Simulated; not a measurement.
# NbGe2P4 monolayer in a perpendicular field, part 2 of 3

What dipole does a perpendicular field induce in the NbGe2P4 monolayer? A positive field points along +c.

Plane-wave DFT, PBE-D3(BJ), built-in PAW (the session's first sound run).

So far. Step 2 (Relaxing the slab): The lattice constant a goes from 3.580 to 3.568 Å.

## (3) Single point, field 0, start network

A sawtooth potential applies the field, turning back in the middle of the vacuum. With the dipole correction the typed value is the field outside the slab. The induced dipole is small, so the SCF threshold is tight.

The cell differs from the one that the last finished run ended in (c 48.611 → 27.686 Å).

Input file input.yaml:

```yaml
crystal:
  lattice:
    - [3.5681541266, 0.0, 0.0]
    - [-1.7840770633, 3.0901121183, 0.0]
    - [0.0, 0.0, 27.68566333]
  atoms:
    - { symbol: P, position: [0.0, 0.0, 0.3250779977] }
    - { symbol: Ge, position: [0.3333333333, 0.6666666667, 0.3640175613] }
    - { symbol: P, position: [0.3333333333, 0.6666666667, 0.4479974462] }
    - { symbol: Nb, position: [0.0, 0.0, 0.5] }
    - { symbol: P, position: [0.3333333333, 0.6666666667, 0.5520025538] }
    - { symbol: Ge, position: [0.3333333333, 0.6666666667, 0.6359824387] }
    - { symbol: P, position: [0.0, 0.0, 0.6749220023] }
kpoints:
  mp_grid: { grid: [18, 18, 1] }
  band_path:
    path: [[0, 0, 0], [0.5, 0, 0], [0.33333333, 0.33333333, 0], [0, 0, 0]]
    npoints: 16
hamiltonian:
  xc: pbe
  dispersion: d3bj
scf:
  occupations: { method: fermi_dirac, width: 0.05 }
  convergence: { dr2_threshold: 1.0e-10 }
efield:
  axis: 3
  dipole_correction: true
  ramp_position: 0.97
  ramp_width: 0.06
  amplitude: 0
output:
  dos: { projected: true, e_range: [-6, 5] }
  bader: true
  write_potential: true
  write_density: true
  volumetric_format: npy
  elf: true
```

Started as:

```sh
$ dft run input.yaml --threads 4 --pin off --max-ram 6144MiB --backend cpu --events-out ev --progress --plain --runs-dir out
```

Numbers of over 12 decimals in the logs are rounded to 6 here.

Output:

```text
[...]
Crystal: 7 atoms, lattice volume = 305.262 Å³
Basis set: ecut = 420 eV, 5883 PW (Γ)
Bands: 38, of which v1, the nominal top of the filled ones, is band 31 counted from 1 (30 counted from 0)
Symmetry: 6 space group operations
k-points: 37 of 324 (time reversal used)
[...]
SCF iter   1: F=—  HF=-16168.864921 eV  |F-HF|=—  |Δ(HF+E_count)|=         —  Δρ=3.15e-3  dr2=2.60e-2  ethr=1.77e-3  p=0.000 e·Å  D=3.20e-15 V/Å  ΔV_dip=-0.00 eV  dr2_dipole=2.57e-6  V_vac-E_F(+/−)=5.51/5.51 eV  ⟨swp⟩=9.8  Hψ=7401  notcnv=0
efield: sawtooth ramp at fractional position 0.9700 (set: `efield.ramp_position`, or a place that a band, a saddle search or an elastic batch's reference lends), width 0.0600; the density the first Hamiltonian is built on has a dipole p = 0.000 e·Å; the dipole correction subtracts the counter field D = 3.20e-15 V/Å, which shifts the + side's vacuum level by -0.00 eV against the − side's; the planar-averaged density in the ramp window peaks in size at 1.0e-5 e/Å³
[...]
SCF iter   2: F=—  HF=-16168.872370 eV  |F-HF|=—  |Δ(HF+E_count)|=   7.45e-3  Δρ=1.17e-3  dr2=1.23e-2  ethr=4.26e-5  p=-0.000 e·Å  D=-9.76e-5 V/Å  ΔV_dip=0.00 eV  dr2_dipole=4.95e-6  V_vac-E_F(+/−)=5.50/5.50 eV  ⟨swp⟩=2.2  Hψ=2887  notcnv=0  defer=61
[...]
SCF iter  10: F=-16168.870606 eV  HF=-16168.870606 eV  |F-HF|=2.04e-10  |Δ(HF+E_count)|=   3.45e-9  Δρ=2.07e-7  dr2=8.74e-11  ethr=1.00e-12  p=0.000 e·Å  D=8.97e-8 V/Å  ΔV_dip=-0.00 eV  dr2_dipole=5.32e-13  V_vac-E_F(+/−)=5.50/5.50 eV  ⟨swp⟩=9.5  Hψ=6105  notcnv=0
SCF 1 converged in 10 iterations: F = -16168.870606 eV  dr2 = 8.74e-11
[...]
NSCF: frozen V_eff on 49 k-points
efield: sawtooth ramp at fractional position 0.9700 (kept from the solve that this one continues, or follows in the run), width 0.0600; the density the first Hamiltonian is built on has a dipole p = 0.000 e·Å; the dipole correction subtracts the counter field D = 8.97e-8 V/Å, which shifts the + side's vacuum level by -0.00 eV against the − side's; the planar-averaged density in the ramp window peaks in size at 1.3e-5 e/Å³
WARN: The output density's exchange-correlation potential varies sharply where the density is thin. Do not read a vacuum level from v_tot or v_xc, or from such a field of the output density. On a cell that repeats whose density bears no net charge and no dipole along the vacuum's axis use v_es (v_loc + v_h of the components); under efield.dipole_correction with no amplitude use v_es + v_field, which holds any externa [...]
SCF converged after 10 iterations
Free energy (F): -16168.870606 eV
[...]
Internal energy: -16168.850257 eV  (E = F + TS)
E sigma→0 (E₀):  -16168.860431 eV
Entropy (-TS):   -0.020349 eV (-2.907 meV/atom)
Fermi energy:    0.857359 eV
Dipole field:    D = -0.000001 V/Å  (p = -0.000001 e·Å, saw-weighted, corrected)
Work function:   Φ+ = 5.4990 eV   Φ− = 5.4989 eV
Levels:          The Fermi level and band energies are counted from a zero that moves with the ramp; work functions are not
[...]
--- Band table (eV; the first three rows and the last of 37) ---
  k-point 0: bands = [... 27 lower, 0.3863, 0.5406, 0.5406, 1.3268, 3.4717, 3.5949, 3.9008, 3.9008, ... 3 higher]
  k-point 1: bands = [... 27 lower, 0.2993, 0.4408, 0.4665, 1.3529, 3.6931, 3.7863, 3.9014, 3.9901, ... 3 higher]
  k-point 2: bands = [... 27 lower, 0.0769, 0.2751, 0.4042, 1.3234, 3.5340, 3.6040, 4.2200, 4.2259, ... 3 higher]
  k-point 36: bands = [... 27 lower, -1.3875, -0.4542, 0.2632, 1.5801, 2.4580, 2.4753, 3.1991, 3.7051, ... 3 higher]
--- Bader charges: 7 sites ---
  site symbol  charge [e]  shift [e]
     0      P     -0.4815     0.0022
     1     Ge      0.6616     0.0032
     2      P     -0.8712     0.0022
     3     Nb      1.3823     0.0023
     4      P     -0.8713     0.0022
     5     Ge      0.6616     0.0032
     6      P     -0.4815     0.0022
  estimated error of the sums over rays = 5.6e-4 e
```

It took 39 s on 4 threads of Arm Neoverse V1, shared host; peak memory 0.88 GiB.

This step gave:

* energy at zero smearing: -16168.8604 eV
* work function, upper face: 5.499 eV
* dipole along the normal: -1.19e-6 e·Å

Running mean over a fixed 2.7 Å (it still follows the layers) of the planar mean; the ramp of the sawtooth is left out. The electron's electrostatic potential energy less the Fermi level by z:

```tsv
z (Å)	electron's electrostatic potential energy less the Fermi level (eV)
4	5.50
5	5.50
6	5.45
7	4.64
8	-0.267
9	-5.32
10	-6.08
11	-3.61
12	-3.79
13	-8.75
14	-9.54
15	-7.23
16	-3.46
17	-3.93
18	-6.66
19	-3.91
20	1.58
21	5.15
22	5.48
23	5.50
24	5.50
```

The density of states has structure finer than the step of the table below, so its rows give means over 0.2 eV, whole bins alone (the curve runs from -6 to 1.99 eV). Peaks (eV: height): -5.04: 8.60, -4.18: 9.81, -3.88: 9.05, -2.28: 7.36, -1.81: 9.79, -1.34: 11.2, -1.07: 7.70.

Table of density of states by energy, zero at the Fermi level; means over each step:

energy (eV), density of states (states/eV a cell) and a bar:
```
     -5.8        0.4 #
     -5.6        0.4 ##
     -5.4        0.5 ##
     -5.2        0.8 ###
     -5.0        1.6 ######
     -4.8        1.3 #####
     -4.6        5.7 #####################
     -4.4        1.5 #####
     -4.2        4.1 ###############
     -4.0        3.4 ############
     -3.8        4.5 ################
     -3.6        3.3 ############
     -3.4        4.4 ################
     -3.2        3.4 ############
     -3.0        4.5 ################
     -2.8        3.6 #############
     -2.6        3.7 #############
     -2.4        4.5 ################
     -2.2        5.5 ####################
     -2.0        6.2 ######################
     -1.8        7.1 ##########################
     -1.6        4.2 ###############
     -1.4        6.5 #######################
     -1.2        8.3 ##############################
     -1.0        5.9 #####################
     -0.8        4.1 ###############
     -0.6        2.8 ##########
     -0.4        1.9 #######
     -0.2        2.7 ##########
      0.0        2.7 ##########
      0.2        1.7 ######
      0.4        1.6 ######
      0.6        0.4 ##
      0.8        0.0 
      1.0        0.0 
      1.2        0.0 
      1.4        0.3 #
      1.6        2.3 ########
      1.8        3.4 ############
```

Projected DOS per atom over height of the atomic layer and energy from the Fermi level. Layers: P Ge P Nb P Ge P from below.

Ten even steps from '_' (0.00 states/eV) to '@' (1.86 states/eV), each cell a mean:
```
::::..--..::::
______..______
______________
______________
______++______
______@@______
..__..==..__..
--__==--==__--
**..######..**
++..==++==..++
##::++**++::##
++::======::++
--::::--::::--
--::::==::::--
::::--==--::::
::..------..::
::::==--==::::
..::::..::::..
::::::::::::::
______________
______________
______________
```
Columns: height of the atomic layer (Å) from 9 to 18.7 (not evenly spaced); rows upwards: energy from the Fermi level (eV) from -5.96 to 1.96.

The electronic bands at the labelled points (eV, zero at the Fermi level):

```tsv
point	band 27	band 28	band 29	band 30	band 31	band 32	band 33	band 34
Γ	-0.47	-0.47	-0.32	-0.32	0.47	2.61	2.74	3.04
halfway	-1.62	-1.21	-1.18	-0.88	-0.01	2.10	2.23	2.77
M	-1.79	-1.65	-1.48	-0.58	-0.35	1.68	1.77	2.45
halfway	-1.97	-1.72	-1.33	-0.92	0.14	1.67	2.30	2.61
K	-2.74	-2.24	-1.31	-0.59	0.72	1.60	1.62	2.34
halfway	-1.98	-1.27	-1.24	-0.84	-0.07	2.33	2.64	2.94
Γ	-0.47	-0.47	-0.32	-0.32	0.47	2.61	2.74	3.04
```

Electrostatic potential energy in the ca plane at fractional y = 0.667, with atoms of Ge and P within 0.2 Å of it. With pseudopotentials it is smooth inside the atoms' cores, unlike the true potential.

Ten even steps from '0' (-52 eV) to '9' (6 eV), each cell a mean:
```
99999999998889999999998777899999999988899999
99999999998889999999998777899999999988899999
99999999998888899999998878899999998888899999
99999999999876678987778888877789876688999999
99999999999853347862026898610278643358999999
99999999999731135740004898300057521147999999
99999999999742236850005898400058631247999999
99999999999864458885357888753588754468999999
99999999999888889998888888888899988888999999
```
Columns run along c (16.0 Å, from fractional 0.19 to 0.76 of the cell; values clipped at the 3rd and 97th percentile), rows up along a (3.6 Å). Atoms in or near the plane, at fractional coordinates: Ge at (0.36, 0.33), P at (0.45, 0.33), P at (0.55, 0.33), Ge at (0.64, 0.33).

ELF in the ca plane at fractional y = 0.667, with atoms of Ge and P within 0.2 Å of it. It is the smooth field of the valence electrons, not physical close to the nuclei.

Values, 5 rows by 16 columns, each cell a mean:
```
0.00 0.00 0.00 0.00 0.01 0.16 0.64 0.68 0.50 0.12 0.20 0.22 0.18 0.24 0.18 0.14
0.00 0.00 0.00 0.00 0.00 0.09 0.44 0.62 0.53 0.27 0.49 0.51 0.19 0.56 0.44 0.28
0.00 0.00 0.00 0.00 0.00 0.01 0.07 0.30 0.22 0.46 0.61 0.59 0.39 0.57 0.65 0.40
0.00 0.00 0.00 0.00 0.00 0.00 0.03 0.23 0.13 0.45 0.51 0.40 0.40 0.35 0.59 0.36
0.00 0.00 0.00 0.00 0.00 0.04 0.26 0.51 0.46 0.39 0.65 0.70 0.27 0.73 0.62 0.37
```
Columns run along c (16.0 Å, from fractional 0.06 to 0.63 of the cell), rows up along a (3.6 Å). Atoms in or near the plane, at fractional coordinates: Ge at (0.36, 0.33), P at (0.45, 0.33), P at (0.55, 0.33).

Valence density in the ca plane at fractional y = 0.667, with atoms of Ge and P within 0.2 Å of it. It is the smooth field of the valence electrons, not physical close to the nuclei.

Ten steps, logarithmic in the rise over the least value, from '0' (0 e/Å³) to '9' (37 e/Å³), each cell a mean:
```
00000000001111000000001111100000000111100000
00000000001111000000001111100000000111100000
00000000001111100000111111111000001111100000
00000000000112111011121111121110111111000000
00000000000125531122222111222211135521000000
00000000000149962221012111210122269831000000
00000000000137852121112111211121258731000000
00000000000123321112221111122111123211000000
00000000001111100001111111111100011111000000
```
Columns run along c (16.0 Å, from fractional 0.19 to 0.76 of the cell), rows up along a (3.6 Å). Atoms in or near the plane, at fractional coordinates: Ge at (0.36, 0.33), P at (0.45, 0.33), P at (0.55, 0.33), Ge at (0.64, 0.33).

The work function of the upper face is 5.50 eV.

## (4) Single point, field 0.1 V/Å

input.yaml: that of step 3 with these lines changed.

```diff
@@ -27,8 +27,6 @@
   dipole_correction: true
-  ramp_position: 0.97
-  ramp_width: 0.06
-  amplitude: 0
+  ramp_position: 0.9556
+  ramp_width: 0.0889
+  amplitude: 0.1
 output:
-  dos: { projected: true, e_range: [-6, 5] }
-  bader: true
   write_potential: true
@@ -36,2 +34 @@
   volumetric_format: npy
-  elf: true
```

Output:

```text
[...]
Crystal: 7 atoms, lattice volume = 305.262 Å³
Basis set: ecut = 420 eV, 5883 PW (Γ)
Bands: 38, of which v1, the nominal top of the filled ones, is band 31 counted from 1 (30 counted from 0)
Symmetry: 6 space group operations
k-points: 37 of 324 (time reversal used)
[...]
k-point 0: bands = [... 27 lower, 0.3848, 0.5414, 0.5414, 1.3265, 3.4689, 3.5967, 3.9002, 3.9002, ... 3 higher]
  k-point 1: bands = [... 27 lower, 0.2981, 0.4404, 0.4671, 1.3526, 3.6902, 3.7876, 3.9008, 3.9894, ... 3 higher]
  k-point 2: bands = [... 27 lower, 0.0759, 0.2755, 0.4037, 1.3231, 3.5311, 3.6055, 4.2156, 4.2294, ... 3 higher]
  k-point 36: bands = [... 27 lower, -1.3882, -0.4548, 0.2631, 1.5797, 2.4576, 2.4747, 3.1983, 3.7047, ... 3 higher]
[key lines of the parts left out:]
SCF converged after 13 iterations
Free energy (F): -16168.874189 eV
Fermi energy:    0.856960 eV
Dipole field:    D = 0.042480 V/Å  (p = 0.071663 e·Å, saw-weighted, corrected)
```

It took 24 s on 4 threads; peak memory 0.86 GiB.

The dipole is 0.0717 e·Å.

## (5) Atoms held, field -0.1 V/Å

input.yaml: that of step 4 with these lines changed.

```diff
@@ -29,3 +29,3 @@
   ramp_width: 0.0889
-  amplitude: 0.1
+  amplitude: -0.1
 output:
```

Output:

```text
[...]
Crystal: 7 atoms, lattice volume = 305.262 Å³
Basis set: ecut = 420 eV, 5883 PW (Γ)
Bands: 38, of which v1, the nominal top of the filled ones, is band 31 counted from 1 (30 counted from 0)
Symmetry: 6 space group operations
k-points: 37 of 324 (time reversal used)
[...]
k-point 0: bands = [... 27 lower, 0.3850, 0.5415, 0.5415, 1.3267, 3.4691, 3.5968, 3.9003, 3.9003, ... 3 higher]
  k-point 1: bands = [... 27 lower, 0.2982, 0.4406, 0.4673, 1.3527, 3.6904, 3.7878, 3.9010, 3.9896, ... 3 higher]
  k-point 2: bands = [... 27 lower, 0.0761, 0.2756, 0.4038, 1.3233, 3.5313, 3.6057, 4.2158, 4.2295, ... 3 higher]
  k-point 36: bands = [... 27 lower, -1.3880, -0.4546, 0.2633, 1.5798, 2.4577, 2.4749, 3.1985, 3.7049, ... 3 higher]
[key lines of the parts left out:]
SCF converged after 13 iterations
Free energy (F): -16168.874189 eV
Fermi energy:    0.857119 eV
Dipole field:    D = -0.042480 V/Å  (p = -0.071663 e·Å, saw-weighted, corrected)
```

Elapsed: 24 s, on 4 threads; peak memory 0.86 GiB; 96 s of CPU time.

The dipole is -0.0717 e·Å.

## (6) Atoms held, field 0.2 V/Å

input.yaml: that of step 5 with these lines changed.

```diff
@@ -29,3 +29,3 @@
   ramp_width: 0.0889
-  amplitude: -0.1
+  amplitude: 0.2
 output:
```

Output:

```text
[...]
Crystal: 7 atoms, lattice volume = 305.262 Å³
Basis set: ecut = 420 eV, 5883 PW (Γ)
Bands: 38, of which v1, the nominal top of the filled ones, is band 31 counted from 1 (30 counted from 0)
Symmetry: 6 space group operations
k-points: 37 of 324 (time reversal used)
[...]
k-point 0: bands = [... 27 lower, 0.3807, 0.5437, 0.5437, 1.3257, 3.4611, 3.6017, 3.8983, 3.8983, ... 3 higher]
  k-point 1: bands = [... 27 lower, 0.2944, 0.4393, 0.4691, 1.3517, 3.6823, 3.7910, 3.8992, 3.9874, ... 3 higher]
  k-point 2: bands = [... 27 lower, 0.0732, 0.2766, 0.4022, 1.3222, 3.5233, 3.6097, 4.2085, 4.2340, ... 3 higher]
  k-point 36: bands = [... 27 lower, -1.3900, -0.4564, 0.2631, 1.5785, 2.4565, 2.4732, 3.1961, 3.7037, ... 3 higher]
[key lines of the parts left out:]
SCF converged after 13 iterations
Free energy (F): -16168.884938 eV
Fermi energy:    0.855914 eV
Dipole field:    D = 0.084965 V/Å  (p = 0.143335 e·Å, saw-weighted, corrected)
```

Wall time 25 s (4 threads); peak memory 0.86 GiB.

The dipole is 0.143 e·Å.

## (7) Atoms held, field -0.2 V/Å

input.yaml: that of step 6 with these lines changed.

```diff
@@ -29,3 +29,3 @@
   ramp_width: 0.0889
-  amplitude: 0.2
+  amplitude: -0.2
 output:
```

Output:

```text
[...]
Crystal: 7 atoms, lattice volume = 305.262 Å³
Basis set: ecut = 420 eV, 5883 PW (Γ)
Bands: 38, of which v1, the nominal top of the filled ones, is band 31 counted from 1 (30 counted from 0)
Symmetry: 6 space group operations
k-points: 37 of 324 (time reversal used)
[...]
k-point 0: bands = [... 27 lower, 0.3811, 0.5440, 0.5440, 1.3260, 3.4614, 3.6020, 3.8986, 3.8986, ... 3 higher]
  k-point 1: bands = [... 27 lower, 0.2947, 0.4396, 0.4694, 1.3521, 3.6826, 3.7913, 3.8995, 3.9878, ... 3 higher]
  k-point 2: bands = [... 27 lower, 0.0736, 0.2769, 0.4025, 1.3226, 3.5236, 3.6100, 4.2088, 4.2344, ... 3 higher]
  k-point 36: bands = [... 27 lower, -1.3896, -0.4560, 0.2634, 1.5788, 2.4568, 2.4735, 3.1964, 3.7040, ... 3 higher]
[key lines of the parts left out:]
SCF converged after 13 iterations
Free energy (F): -16168.884938 eV
Fermi energy:    0.856232 eV
Dipole field:    D = -0.084965 V/Å  (p = -0.143335 e·Å, saw-weighted, corrected)
```

The job ended after 24 s (4 threads; peak memory 0.85 GiB; 96 s of CPU time).

The dipole is -0.143 e·Å.

## (8) Atoms held, field 0.35 V/Å

input.yaml: that of step 7 with these lines changed.

```diff
@@ -27,6 +27,8 @@
   dipole_correction: true
-  ramp_position: 0.9556
-  ramp_width: 0.0889
-  amplitude: -0.2
+  ramp_position: 0.9344
+  ramp_width: 0.1312
+  amplitude: 0.35
 output:
+  dos: { projected: true, e_range: [-6, 5] }
+  bader: true
   write_potential: true
@@ -34 +36,2 @@
   volumetric_format: npy
+  elf: true
```

Output:

```text
[...]
Crystal: 7 atoms, lattice volume = 305.262 Å³
Basis set: ecut = 420 eV, 5883 PW (Γ)
Bands: 38, of which v1, the nominal top of the filled ones, is band 31 counted from 1 (30 counted from 0)
Symmetry: 6 space group operations
k-points: 37 of 324 (time reversal used)
[...]
k-point 36: bands = [... 27 lower, -1.3945, -0.4604, 0.2633, 1.5758, 2.4539, 2.4693, 3.1905, 3.7013, ... 3 higher]
--- Bader charges: 7 sites ---
  site symbol  charge [e]  shift [e]
     0      P     -0.5044     0.0022
     1     Ge      0.6634     0.0032
     2      P     -0.8695     0.0022
     3     Nb      1.3822     0.0023
     4      P     -0.8726     0.0022
     5     Ge      0.6596     0.0032
     6      P     -0.4587     0.0022
  estimated error of the sums over rays = 5.4e-4 e
[key lines of the parts left out:]
SCF converged after 13 iterations
Free energy (F): -16168.914504 eV
Fermi energy:    0.853392 eV
Dipole field:    D = 0.148720 V/Å  (p = 0.250889 e·Å, saw-weighted, corrected)
```

Elapsed: 42 s, on 4 threads; peak memory 0.86 GiB; 2.8 min of CPU time.

The dipole is 0.251 e·Å.

## (9) Response, atoms held

This step: plane-wave DFT, PBE-D3(BJ), built-in PAW; response to a field along the normal, atoms held.

The dipoles give the slope, and the difference of two potentials shows where the field is screened.

Numbers from this step:

```yaml
equivalent_conductor_thickness_p_eps_0ae: 11.76 Å
distance_between_the_outer_atoms: 9.686 Å
```

The dipole of the cell by applied field:

```tsv
applied field (V/Å)	dipole of the cell (e·Å)
-0.200	-0.143
-0.100	-0.0717
0.000	-1.2e-6
0.100	0.0717
0.200	0.143
0.350	0.251
```

Local field over the applied field, running mean. From the potentials at -0.1 and 0.1 V/Å; running mean over 2.5 Å. The local field over applied field by z:

```tsv
z (Å)	local field over applied field
4.5	0.998
5.0	0.995
5.5	0.986
6.0	0.961
6.5	0.901
7.0	0.783
7.5	0.616
8.0	0.437
8.5	0.262
9.0	0.123
9.5	0.0582
10.0	0.0469
10.5	0.0459
11.0	0.0553
11.5	0.0575
12.0	0.0371
12.5	0.0246
13.0	0.0231
13.5	0.0127
14.0	0.00873
14.5	0.0205
15.0	0.0240
15.5	0.0302
16.0	0.0515
16.5	0.0589
17.0	0.0480
17.5	0.0460
18.0	0.0508
18.5	0.0898
19.0	0.204
19.5	0.371
20.0	0.550
20.5	0.725
21.0	0.864
21.5	0.944
22.0	0.979
22.5	0.993
23.0	0.998
23.5	0.999
```

The induced electron density oscillates, so the rows of the table below give means over windows of 1.59 Å about each position, cut where the curve ends. Its maxima inside the range that stand out by 2 % of the span (Å: e/Å³ per V/Å): 7.9: 0.00367, 9.4: 8.1e-4, 11.1: 6.2e-4, 12.5: 7.6e-4, 14.3: 7.9e-4, 15.9: 1.4e-4, 17.4: 0.00127, 18.7: -4.3e-4. Its minima: 8.9: 4.3e-4, 10.2: -0.00127, 11.8: -1.4e-4, 13.4: -7.9e-4, 15.1: -7.6e-4, 16.6: -6.2e-4, 18.3: -8.1e-4, 19.8: -0.00367.

Electrons, planar mean, per unit field. Induced electron density against z; means over each step:

```tsv
z (Å)	induced electron density (e/Å³ per V/Å)
4.83	2.2e-5
6.42	6.0e-4
8.01	0.00259
9.60	1.5e-6
11.19	8.6e-5
12.78	3.0e-5
14.37	1.0e-4
15.96	-3.1e-4
17.55	2.9e-4
19.14	-0.00191
20.73	-0.00143
22.32	-7.3e-5
```

By hand: between -0.1 and 0.1 V/Å the dipole changes by 0.1433 e·Å, a slope of 0.7166 e·Å²/V. A perfect conductor of thickness t has p = ε₀AEt, so t = 180.95 × 0.7166 / 11.026 = 11.76 Å (e/ε₀ = 180.95 V·Å, A in Å²).

The induced dipole is that of a conductor 11.76 Å thick.

[end of part 2 of 3]

[Logs are printed without paths, hosts, clocks, repeated set-up lines and the standing remarks that a program may print on its own settings, such as how far it seeks lower states.]

[Hosts, paths, dates, database ids (printed as entryN), source tags and the programs' standing remarks are cut or masked in the printed files.]

[Maps of the electrostatic potential energy from the program leave out the sawtooth potential of an applied field or a dipole correction, so their vacuum need not be flat; planar profiles and work functions include it.]

[The density of states shown here was stored with 400 of the rows of the run's finer table, so its peaks can read low, often by over a quarter, or be missed, and its means over a window can be off by a tenth or more.]
